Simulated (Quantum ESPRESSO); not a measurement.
# 1T-CdBr2, 1 layer: k-mesh convergence, part 2 of 3

Which setting serves for 1T-CdBr2, 1 layer? The runs below step through one kind of setting.

Quantum ESPRESSO 7.5; plane-wave DFT, PBE, SG15 norm-conserving pseudopotentials.

So far. Step 2 (Self-consistent run: 18×18×1 points): The run needed 18 iterations to bring the estimated error under 1e-07 Ry; the largest force on any atom, held or free, is 3.32 eV/Å, so this geometry is far from relaxed and its levels are not those of the real material. Step 2 (Self-consistent run: 18×18×1 points): Inside the slab this potential holds the local part of the pseudopotentials, which can be repulsive at the nuclei; only its value in the vacuum has a meaning of its own.

## 3. Ground state: 13×13×1 points

c1.in reads:

```
&control
  prefix = 'c1'
  outdir = './out'
  pseudo_dir = './pseudo'
  calculation = 'scf'
  tprnfor = .true.
/
&system
  ibrav = 0
  nat = 3
  ntyp = 2
  ecutwfc = 60
  ecutrho = 240
  occupations = 'smearing'
  smearing = 'fd'
  degauss = 0.004
  assume_isolated = 'esm'
  esm_bc = 'bc1'
/
&electrons
  conv_thr = 1e-07
  mixing_beta = 0.4
  electron_maxstep = 120
  mixing_mode = 'local-TF'
/
ATOMIC_SPECIES
  Br  79.9040  Br_ONCV_PBE-1.2.upf
  Cd  112.4140  Cd_ONCV_PBE-1.2.upf
CELL_PARAMETERS angstrom
  4.07000000000000 0.00000000000000 0.00000000000000
  -2.03500000000000 3.52472339340267 0.00000000000000
  0.00000000000000 0.00000000000000 19.16897272151281
ATOMIC_POSITIONS crystal
  Br  0.666666666667 0.333333333333 -0.056575090200
  Cd  0.000000000000 0.000000000000 0.000000000000
  Br  0.333333333333 0.666666666667 0.056575090200
K_POINTS automatic
  13 13 1 0 0 0
```

Command:

```bash
$ OMP_NUM_THREADS=1 mpirun -n 4 pw.x -nk 4 -in c1.in > c1.out
```

Log:

```text
[banner, memory and clock lines left out]
Program PWSCF v.7.5 starts
[...]
Message from routine setup:
[...]
number of electrons       =        34.00
     number of Kohn-Sham states=           21
     kinetic-energy cutoff     =      60.0000  Ry
     charge density cutoff     =     240.0000  Ry
[...]
number of k points=    21  Fermi-Dirac smearing, width (Ry)=  0.0040
[...]
Dense  grid:   116297 G-vectors     FFT dimensions: (  40,  40, 180)
[...]
negative rho (up, down):  1.453E-04 0.000E+00
     Starting wfcs are random
[...]
negative rho (up, down):  3.037E-03 0.000E+00
[...]
estimated scf accuracy    <       0.74446314 Ry
[...]
negative rho (up, down):  1.655E-03 0.000E+00
[...]
estimated scf accuracy    <       0.07493553 Ry
[...]
negative rho (up, down):  2.122E-05 0.000E+00
[...]
estimated scf accuracy    <       0.03447966 Ry
[...]
negative rho (up, down):  2.645E-05 0.000E+00
[...]
estimated scf accuracy    <       0.00296823 Ry
[...]
estimated scf accuracy    <       0.00376410 Ry
[...]
negative rho (up, down):  7.742E-05 0.000E+00
[...]
estimated scf accuracy    <       0.00199031 Ry
[...]
negative rho (up, down):  2.772E-06 0.000E+00
[...]
estimated scf accuracy    <       0.00085494 Ry
[...]
negative rho (up, down):  2.055E-08 0.000E+00
[...]
estimated scf accuracy    <       0.00055719 Ry
[...]
estimated scf accuracy    <       0.00013102 Ry
[...]
negative rho (up, down):  1.693E-04 0.000E+00
[...]
estimated scf accuracy    <       0.00003117 Ry
[...]
negative rho (up, down):  4.047E-04 0.000E+00
[...]
estimated scf accuracy    <       0.00003209 Ry
[...]
negative rho (up, down):  2.834E-04 0.000E+00
[...]
estimated scf accuracy    <       0.00001167 Ry
[...]
negative rho (up, down):  8.767E-05 0.000E+00
[...]
estimated scf accuracy    <       0.00002662 Ry
[...]
negative rho (up, down):  4.209E-04 0.000E+00
[...]
estimated scf accuracy    <       0.00001466 Ry
[...]
negative rho (up, down):  3.663E-04 0.000E+00
[...]
estimated scf accuracy    <       0.00003876 Ry
[...]
negative rho (up, down):  3.637E-04 0.000E+00
[...]
estimated scf accuracy    <       0.00003844 Ry
[...]
negative rho (up, down):  2.405E-04 0.000E+00
[...]
estimated scf accuracy    <       0.00003826 Ry
[...]
negative rho (up, down):  3.682E-04 0.000E+00
[...]
estimated scf accuracy    <       0.00004972 Ry
[...]
negative rho (up, down):  6.435E-05 0.000E+00
[...]
estimated scf accuracy    <       0.00005685 Ry
[...]
negative rho (up, down):  8.417E-05 0.000E+00
[...]
estimated scf accuracy    <       0.00002103 Ry
[...]
negative rho (up, down):  2.070E-06 0.000E+00
[...]
estimated scf accuracy    <       0.00000063 Ry
[...]
negative rho (up, down):  6.239E-08 0.000E+00
[...]
estimated scf accuracy    <       0.00000072 Ry
[...]
negative rho (up, down):  7.925E-08 0.000E+00
[...]
estimated scf accuracy    <       0.00000026 Ry
[...]
the Fermi energy is    -4.6386 ev
!    total energy              =    -364.90298204 Ry
     estimated scf accuracy    <       0.00000007 Ry
     smearing contrib. (-TS)   =      -0.00000000 Ry
     internal energy E=F+TS    =    -364.90298204 Ry
[...]
one-electron contribution =     345.71954274 Ry
     hartree contribution      =    -183.01901818 Ry
     xc contribution           =     -38.45094543 Ry
     ewald contribution        =    -489.15256117 Ry
     convergence has been achieved in  24 iterations
[...]
Total force =     0.182086     Total SCF correction =     0.000297
[...]
```

The job ended after 2 min (4 MPI ranks of Intel Xeon Platinum 8488C (Sapphire Rapids), shared host; peak memory 0.65 GiB).

Numbers from this step:

```
Fermi energy                                                   : -4.639 eV
valence top, on the run's zero                                 : -6.758 eV
conduction bottom, on the run's zero                           : -3.456 eV
gap by band count                                              : 3.302 eV
vacuum line at the lower end of the cell, over the valence top : 6.758 eV
vacuum line at the upper end of the cell, over the valence top : 6.758 eV
```

The program's own clock; routines nest. Time by routine:

```tsv
routine	wall time (s)	calls
PWSCF	116.4	1
electrons	113.7	1
c_bands	89.26	24
cegterg	77.54	155
h_psi	62.36	1900
vloc_psi	52.92	1900
fftw	46.43	35778
mix_rho	16.08	24
sum_band	6.12	24
ffts	5.35	2757
calbec	4.99	1924
h_psi:calbec	4.9	1900
add_vuspsi	4.04	1900
init_run	2.38	1
```

Counted from each run's own zero (the valence top), the vacuum level differs from the first run's by +5 meV.

## 4. Ground state: 9×9×1 points

c2.in, as its differences from the input of step 3:

```diff
@@ -1,3 +1,3 @@
 &control
-  prefix = 'c1'
+  prefix = 'c2'
   outdir = './out'
@@ -37,2 +37,2 @@
 K_POINTS automatic
-  13 13 1 0 0 0
+  9 9 1 0 0 0
```

Command:

```bash
$ OMP_NUM_THREADS=1 mpirun -n 4 pw.x -nk 4 -in c2.in > c2.out
```

Log:

```text
[banner, memory and clock lines left out]
Program PWSCF v.7.5 starts
[...]
Message from routine setup:
[...]
number of electrons       =        34.00
     number of Kohn-Sham states=           21
     kinetic-energy cutoff     =      60.0000  Ry
     charge density cutoff     =     240.0000  Ry
[...]
number of k points=    12  Fermi-Dirac smearing, width (Ry)=  0.0040
[...]
Dense  grid:   116297 G-vectors     FFT dimensions: (  40,  40, 180)
[...]
negative rho (up, down):  1.453E-04 0.000E+00
     Starting wfcs are random
[...]
negative rho (up, down):  3.342E-03 0.000E+00
[...]
estimated scf accuracy    <       0.71015955 Ry
[...]
negative rho (up, down):  1.896E-03 0.000E+00
[...]
estimated scf accuracy    <       0.07182048 Ry
[...]
negative rho (up, down):  1.034E-03 0.000E+00
[...]
estimated scf accuracy    <       0.03615003 Ry
[...]
negative rho (up, down):  3.294E-04 0.000E+00
[...]
estimated scf accuracy    <       0.00337685 Ry
[...]
estimated scf accuracy    <       0.00413128 Ry
[...]
negative rho (up, down):  1.409E-04 0.000E+00
[...]
estimated scf accuracy    <       0.00195230 Ry
[...]
negative rho (up, down):  9.531E-08 0.000E+00
[...]
estimated scf accuracy    <       0.00120908 Ry
[...]
estimated scf accuracy    <       0.00059331 Ry
[...]
negative rho (up, down):  1.724E-08 0.000E+00
[...]
estimated scf accuracy    <       0.00012185 Ry
[...]
negative rho (up, down):  1.237E-04 0.000E+00
[...]
estimated scf accuracy    <       0.00002733 Ry
[...]
negative rho (up, down):  3.635E-04 0.000E+00
[...]
estimated scf accuracy    <       0.00001939 Ry
[...]
negative rho (up, down):  4.875E-04 0.000E+00
[...]
estimated scf accuracy    <       0.00004780 Ry
[...]
negative rho (up, down):  5.962E-04 0.000E+00
[...]
estimated scf accuracy    <       0.00002337 Ry
[...]
negative rho (up, down):  1.562E-04 0.000E+00
[...]
estimated scf accuracy    <       0.00003372 Ry
[...]
negative rho (up, down):  4.037E-04 0.000E+00
[...]
estimated scf accuracy    <       0.00001215 Ry
[...]
negative rho (up, down):  3.825E-04 0.000E+00
[...]
estimated scf accuracy    <       0.00001125 Ry
[...]
negative rho (up, down):  2.156E-04 0.000E+00
[...]
estimated scf accuracy    <       0.00002568 Ry
[...]
negative rho (up, down):  2.620E-04 0.000E+00
[...]
estimated scf accuracy    <       0.00004626 Ry
[...]
negative rho (up, down):  1.788E-04 0.000E+00
[...]
estimated scf accuracy    <       0.00006513 Ry
[...]
negative rho (up, down):  3.395E-05 0.000E+00
[...]
estimated scf accuracy    <       0.00000952 Ry
[...]
negative rho (up, down):  2.231E-05 0.000E+00
[...]
estimated scf accuracy    <       0.00000213 Ry
[...]
negative rho (up, down):  3.788E-05 0.000E+00
[...]
estimated scf accuracy    <       0.00000035 Ry
[...]
negative rho (up, down):  3.514E-05 0.000E+00
[...]
estimated scf accuracy    <       0.00000046 Ry
[...]
the Fermi energy is    -4.5996 ev
!    total energy              =    -364.90298192 Ry
     estimated scf accuracy    <       0.00000010 Ry
     smearing contrib. (-TS)   =      -0.00000000 Ry
     internal energy E=F+TS    =    -364.90298192 Ry
[...]
one-electron contribution =     345.71465925 Ry
     hartree contribution      =    -183.01398340 Ry
     xc contribution           =     -38.45109660 Ry
     ewald contribution        =    -489.15256117 Ry
     convergence has been achieved in  24 iterations
[...]
Total force =     0.182126     Total SCF correction =     0.000597
[...]
```

Run time: 72 s. Hardware: 4 MPI ranks; peak memory 0.6 GiB; 4.8 min of CPU time.

This step gave:

```
Fermi energy                         : -4.600 eV
conduction bottom, on the run's zero : -3.453 eV
gap by band count                    : 3.305 eV
```

The program's own clock; routines nest. Time by routine:

```tsv
routine	wall time (s)	calls
PWSCF	71.08	1
electrons	68.76	1
c_bands	46.98	24
cegterg	40.36	78
h_psi	32.82	966
vloc_psi	28.04	966
fftw	24.65	18128
mix_rho	16.09	24
ffts	5.49	2847
sum_band	3.42	24
calbec	2.5	978
h_psi:calbec	2.45	966
init_run	2.1	1
add_vuspsi	2.08	966
```

Counted from each run's own zero (the valence top), the vacuum level differs from the first run's by +5 meV.

## 5. SCF with pw.x: 7×7×1 points

c3.in, as its differences from the input of step 4:

```diff
@@ -1,3 +1,3 @@
 &control
-  prefix = 'c2'
+  prefix = 'c3'
   outdir = './out'
@@ -37,2 +37,2 @@
 K_POINTS automatic
-  9 9 1 0 0 0
+  7 7 1 0 0 0
```

Command:

```bash
$ OMP_NUM_THREADS=1 mpirun -n 4 pw.x -nk 2 -in c3.in > c3.out
```

Log:

```text
[banner, memory and clock lines left out]
Program PWSCF v.7.5 starts
[...]
Message from routine setup:
[...]
number of electrons       =        34.00
     number of Kohn-Sham states=           21
     kinetic-energy cutoff     =      60.0000  Ry
     charge density cutoff     =     240.0000  Ry
[...]
number of k points=     8  Fermi-Dirac smearing, width (Ry)=  0.0040
[...]
Dense  grid:   116297 G-vectors     FFT dimensions: (  40,  40, 180)
[...]
negative rho (up, down):  1.453E-04 0.000E+00
     Starting wfcs are random
[...]
negative rho (up, down):  3.197E-03 0.000E+00
[...]
estimated scf accuracy    <       1.10285651 Ry
[...]
negative rho (up, down):  1.781E-03 0.000E+00
[...]
estimated scf accuracy    <       0.09389097 Ry
[...]
estimated scf accuracy    <       0.03876838 Ry
[...]
negative rho (up, down):  1.539E-04 0.000E+00
[...]
estimated scf accuracy    <       0.00637511 Ry
[...]
estimated scf accuracy    <       0.00376832 Ry
[...]
negative rho (up, down):  1.976E-05 0.000E+00
[...]
estimated scf accuracy    <       0.00294025 Ry
[...]
estimated scf accuracy    <       0.00096366 Ry
[...]
estimated scf accuracy    <       0.00078051 Ry
[...]
estimated scf accuracy    <       0.00045396 Ry
[...]
negative rho (up, down):  4.028E-04 0.000E+00
[...]
estimated scf accuracy    <       0.00002134 Ry
[...]
negative rho (up, down):  2.772E-04 0.000E+00
[...]
estimated scf accuracy    <       0.00002619 Ry
[...]
negative rho (up, down):  1.044E-04 0.000E+00
[...]
estimated scf accuracy    <       0.00002224 Ry
[...]
negative rho (up, down):  5.954E-05 0.000E+00
[...]
estimated scf accuracy    <       0.00000260 Ry
[...]
negative rho (up, down):  7.191E-05 0.000E+00
[...]
estimated scf accuracy    <       0.00000087 Ry
[...]
negative rho (up, down):  2.557E-05 0.000E+00
[...]
estimated scf accuracy    <       0.00000037 Ry
[...]
negative rho (up, down):  1.513E-05 0.000E+00
[...]
estimated scf accuracy    <       0.00000018 Ry
[...]
the Fermi energy is    -4.5438 ev
!    total energy              =    -364.90297684 Ry
     estimated scf accuracy    <       0.00000003 Ry
     smearing contrib. (-TS)   =      -0.00000000 Ry
     internal energy E=F+TS    =    -364.90297684 Ry
[...]
one-electron contribution =     345.71692818 Ry
     hartree contribution      =    -183.01627476 Ry
     xc contribution           =     -38.45106910 Ry
     ewald contribution        =    -489.15256117 Ry
     convergence has been achieved in  17 iterations
[...]
Total force =     0.182390     Total SCF correction =     0.000259
[...]
```

The job ended after 36 s (4 MPI ranks; peak memory 0.45 GiB; 2.4 min of CPU time).

This step gave:

| Quantity | Value |
| --- | --- |
| free energy | -4964.7579 eV |
| Fermi energy | -4.544 eV |
| valence top, on the run's zero | -6.766 eV |
| conduction bottom, on the run's zero | -3.455 eV |
| gap by band count | 3.311 eV |
| vacuum line at the lower end of the cell, over the valence top | 6.766 eV |
| vacuum line at the upper end of the cell, over the valence top | 6.766 eV |

The program's own clock; routines nest. Time by routine:

```tsv
routine	wall time (s)	calls
PWSCF	35.76	1
electrons	34.77	1
c_bands	26.7	17
cegterg	23.3	75
h_psi	18.44	1115
vloc_psi	15.78	1115
fftw	14.29	20384
mix_rho	5.64	17
ffts	2.32	1949
sum_band	1.62	17
calbec	1.44	1131
h_psi:calbec	1.41	1115
add_vuspsi	1.12	1115
init_run	0.84	1
```

Counted from each run's own zero (the valence top), the vacuum level differs from the first run's by +12 meV.

## 6. Ground state: 5×5×1 points

c4.in, as its differences from the input of step 5:

```diff
@@ -1,3 +1,3 @@
 &control
-  prefix = 'c3'
+  prefix = 'c4'
   outdir = './out'
@@ -37,2 +37,2 @@
 K_POINTS automatic
-  7 7 1 0 0 0
+  5 5 1 0 0 0
```

Command:

```bash
$ OMP_NUM_THREADS=1 mpirun -n 4 pw.x -nk 2 -in c4.in > c4.out
```

Log:

```text
[banner, memory and clock lines left out]
Program PWSCF v.7.5 starts
[...]
Message from routine setup:
[...]
number of electrons       =        34.00
     number of Kohn-Sham states=           21
     kinetic-energy cutoff     =      60.0000  Ry
     charge density cutoff     =     240.0000  Ry
[...]
number of k points=     5  Fermi-Dirac smearing, width (Ry)=  0.0040
[...]
Dense  grid:   116297 G-vectors     FFT dimensions: (  40,  40, 180)
[...]
negative rho (up, down):  1.453E-04 0.000E+00
     Starting wfcs are random
[...]
negative rho (up, down):  1.482E-03 0.000E+00
[...]
estimated scf accuracy    <       0.52324033 Ry
[...]
negative rho (up, down):  7.586E-04 0.000E+00
[...]
estimated scf accuracy    <       0.07168860 Ry
[...]
negative rho (up, down):  1.733E-04 0.000E+00
[...]
estimated scf accuracy    <       0.03712983 Ry
[...]
negative rho (up, down):  7.985E-07 0.000E+00
[...]
estimated scf accuracy    <       0.00367582 Ry
[...]
estimated scf accuracy    <       0.00398614 Ry
[...]
negative rho (up, down):  3.507E-04 0.000E+00
[...]
estimated scf accuracy    <       0.00142565 Ry
[...]
negative rho (up, down):  5.647E-05 0.000E+00
[...]
estimated scf accuracy    <       0.00078701 Ry
[...]
estimated scf accuracy    <       0.00058132 Ry
[...]
estimated scf accuracy    <       0.00013109 Ry
[...]
negative rho (up, down):  5.893E-05 0.000E+00
[...]
estimated scf accuracy    <       0.00003147 Ry
[...]
negative rho (up, down):  2.542E-04 0.000E+00
[...]
estimated scf accuracy    <       0.00001809 Ry
[...]
negative rho (up, down):  4.883E-05 0.000E+00
[...]
estimated scf accuracy    <       0.00000575 Ry
[...]
negative rho (up, down):  1.145E-04 0.000E+00
[...]
estimated scf accuracy    <       0.00000198 Ry
[...]
negative rho (up, down):  6.910E-05 0.000E+00
[...]
estimated scf accuracy    <       0.00000036 Ry
[...]
negative rho (up, down):  2.194E-05 0.000E+00
[...]
estimated scf accuracy    <       0.00000038 Ry
[...]
the Fermi energy is    -5.4276 ev
!    total energy              =    -364.90286848 Ry
     estimated scf accuracy    <          5.8E-09 Ry
     smearing contrib. (-TS)   =      -0.00000000 Ry
     internal energy E=F+TS    =    -364.90286848 Ry
[...]
one-electron contribution =     345.71446093 Ry
     hartree contribution      =    -183.01327963 Ry
     xc contribution           =     -38.45148862 Ry
     ewald contribution        =    -489.15256117 Ry
     convergence has been achieved in  16 iterations
[...]
Total force =     0.182367     Total SCF correction =     0.000004
[...]
```

The job ended after 30 s (4 MPI ranks; peak memory 0.44 GiB; 2 min of CPU time).

Numbers from this step:

```
free energy                                                    : -4964.7564 eV
Fermi energy                                                   : -5.428 eV
valence top, on the run's zero                                 : -6.776 eV
conduction bottom, on the run's zero                           : -3.454 eV
gap by band count                                              : 3.322 eV
vacuum line at the lower end of the cell, over the valence top : 6.776 eV
vacuum line at the upper end of the cell, over the valence top : 6.776 eV
```

(Continued in part 3 of 3.)

[Logs are printed without paths, hosts, clocks, repeated set-up lines and the standing remarks that a program may print on its own settings, such as how far it seeks lower states.]

[Hosts, paths, dates, database ids (printed as entryN), source tags and the programs' standing remarks are cut or masked in the printed files.]

[Maps of the electrostatic potential energy from the unnamed code leave out the sawtooth potential of an applied field or a dipole correction, so their vacuum need not be flat; planar profiles and work functions include it.]
